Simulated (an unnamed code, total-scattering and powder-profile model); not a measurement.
## Reading a pair distribution function

The sample is crystalline NaCuNiS2. Simulated PDF in the usual small-box form: Gaussian pair peaks weighted by bi bj/⟨b⟩² (atomic numbers for X-rays), the baseline −4πρ₀r, resolution damping and a Fourier cut at Qmax. Settings: X-ray weights (bi = Z), Uiso Cu 0.0074, Ni 0.0071, S 0.009, Na 0.0101 Å², Qmax 16 Å⁻¹, Qdamp 0.06 Å⁻¹, Qbroad 0.02 Å⁻¹, δ₂ 2 Å², r up to 10.0 Å.

r in Å, G in Å⁻²: 1.00 -0.6, 1.20 -1.0, 1.40 -0.9, 1.60 -1.4, 1.80 -1.0, 2.00 -1.9, 2.20 2.4, 2.40 2.5, 2.60 1.6, 2.80 0.5, 3.00 -1.9, 3.20 -0.5, 3.40 -1.3, 3.60 1.8, 3.80 1.8, 4.00 -2.0, 4.20 -1.7, 4.40 2.1, 4.60 -1.4, 4.80 -3.1, 5.00 0.2, 5.20 2.3, 5.40 -0.9, 5.60 -2.8, 5.80 0.3, 6.00 1.1, 6.20 0.8, 6.40 2.1, 6.60 0.8, 6.80 -0.7, 7.00 -0.1, 7.20 -1.2, 7.40 -0.3, 7.60 -0.9, 7.80 -1.6, 8.00 0.5, 8.20 1.6, 8.40 7.9, 8.60 1.9, 8.80 -4.8, 9.00 -2.8, 9.20 -2.3, 9.40 -0.3, 9.60 1.3, 9.80 0.2, 10.00 1.6

Q: Which pairs make the first peaks, at what distances and how many?

| maximum (Å) | G (Å⁻²) | heaviest pairs near it |
| --- | --- | --- |
| 2.30 | 3.7 | Cu–S 2.305 Å, 4 per Cu on average; Ni–S 2.305 Å, 4 per Ni on average |
| 2.68 | 2.0 | Cu–Ni 2.661 Å, 4 per Cu on average |
| 3.17 | -0.5 | S–Na 3.148 Å, 4 per S on average |
| 3.70 | 2.4 | S–S 3.764 Å, 8 per S on average; Cu–Cu 3.763 Å, 4 per Cu on average; Ni–Ni 3.763 Å, 4 per Ni on average |

Weights bi bj/⟨b⟩² an atom pair: Cu–Cu 2.10, Cu–Ni 2.03, Cu–S 1.16, Cu–Na 0.80, Ni–Ni 1.96, Ni–S 1.12, Ni–Na 0.77, S–S 0.64, S–Na 0.44, Na–Na 0.30.

Some elements scatter nearly alike (Cu and Ni), so their split among the neighbours comes from the model, not from G(r).

Below the shortest distance G follows −4πρ₀r with ρ₀ = 0.0586 Å⁻³, a slope of -0.736 Å⁻³. The cut at Qmax adds ripples of period 2π/Qmax = 0.39 Å.

The structure:

Space group I-4m2 (no. 119), a = 3.7630 Å, c = 12.0569 Å.

```
site  atom    x    y       z
  2d    Cu  1/2    0     1/4
  2c    Ni    0  1/2     1/4
  4e     S    0    0  0.3605
  2a    Na    0    0       0
```

A made-up structure: cell and coordinates come from a PBE relaxation of a made-up starting structure.

Measured cost: 1.7 min on 4 threads of Intel Xeon Platinum 8488C (Sapphire Rapids), shared host (unnamed code, cell relaxation, PBE, spin-polarised, NaCuNiS2, 5 atoms, k-mesh 10×10×10, cutoff 420 eV).

[Logs are printed without paths, hosts, clocks, repeated set-up lines and the standing remarks that a program may print on its own settings, such as how far it seeks lower states.]

[A formula made up here can match a known compound.]
